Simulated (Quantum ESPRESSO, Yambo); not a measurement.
Planning a run of Yambo 5.3.0 on TeWS (2H monolayer (Janus)). The input:

```
optics
bss
bse
em1s
dipoles
rim_cut
rim_w
RandQpts= 3000000
RandGvec= 100 RL
CUTGeo= "slab z"
RandGvecW= 9 RL
Chimod= "HARTREE"
BSKmod= "SEX"
BSEmod= "resonant"
BSSmod= "d"
BSENGexx= 30 Ry
BSENGBlk= 5.5 Ry
% BSEQptR
 1 | 1 |
%
% BSEBands
 20 | 26 |
%
% BEnRange
 0 | 6 | eV
%
% BDmRange
 0.1 | 0.1 | eV
%
BEnSteps= 121
% BLongDir
 1 | 0 | 0 |
%
% BndsRnXs
 1 | 40 |
%
NGsBlkXs= 5.5 Ry
% LongDrXs
 1 | 1 | 0 |
%
% KfnQP_E
 0.868 | 1.0 | 1.0 |
%
WRbsWF
```

```sh
OMP_NUM_THREADS=1 mpirun -n 4 yambo -F bse2.in -J bse2 -C bse2 > bse2.log
```

The stored states that it reads are on a 6×6×1 mesh. The cell holds 3 atoms: 1 W, 1 S and 1 Te. Its edges and angles: a = 3.368 Å, b = 3.368 Å, c = 16.000 Å, α = 90.0°, β = 90.0°, γ = 120.0°. Vacuum lies along c.

**Question.** Estimate wall time and host memory on 4 MPI ranks of Arm Neoverse V2, shared host.

It took 44 s; on shared hardware allow 22 s to 89 s. Peak host memory was 2.2 GiB.

The matrix is small, so building the kernel's matrix elements and any screening outweighs its diagonalisation.

[Paths, hosts, dates, memory and timing lines, banners, echoed tables and standing remarks are left out of the program output.]

[Logs are printed without paths, hosts, clocks, repeated set-up lines and the standing remarks that a program may print on its own settings, such as how far it seeks lower states.]

[Runs of the session that timed out or met a known fault of the program may be left out.]

[Hosts, paths, dates, database ids (printed as entryN), source tags and the programs' standing remarks are cut or masked in the printed files.]

[This study's Quantum ESPRESSO runs used version 7.5.]
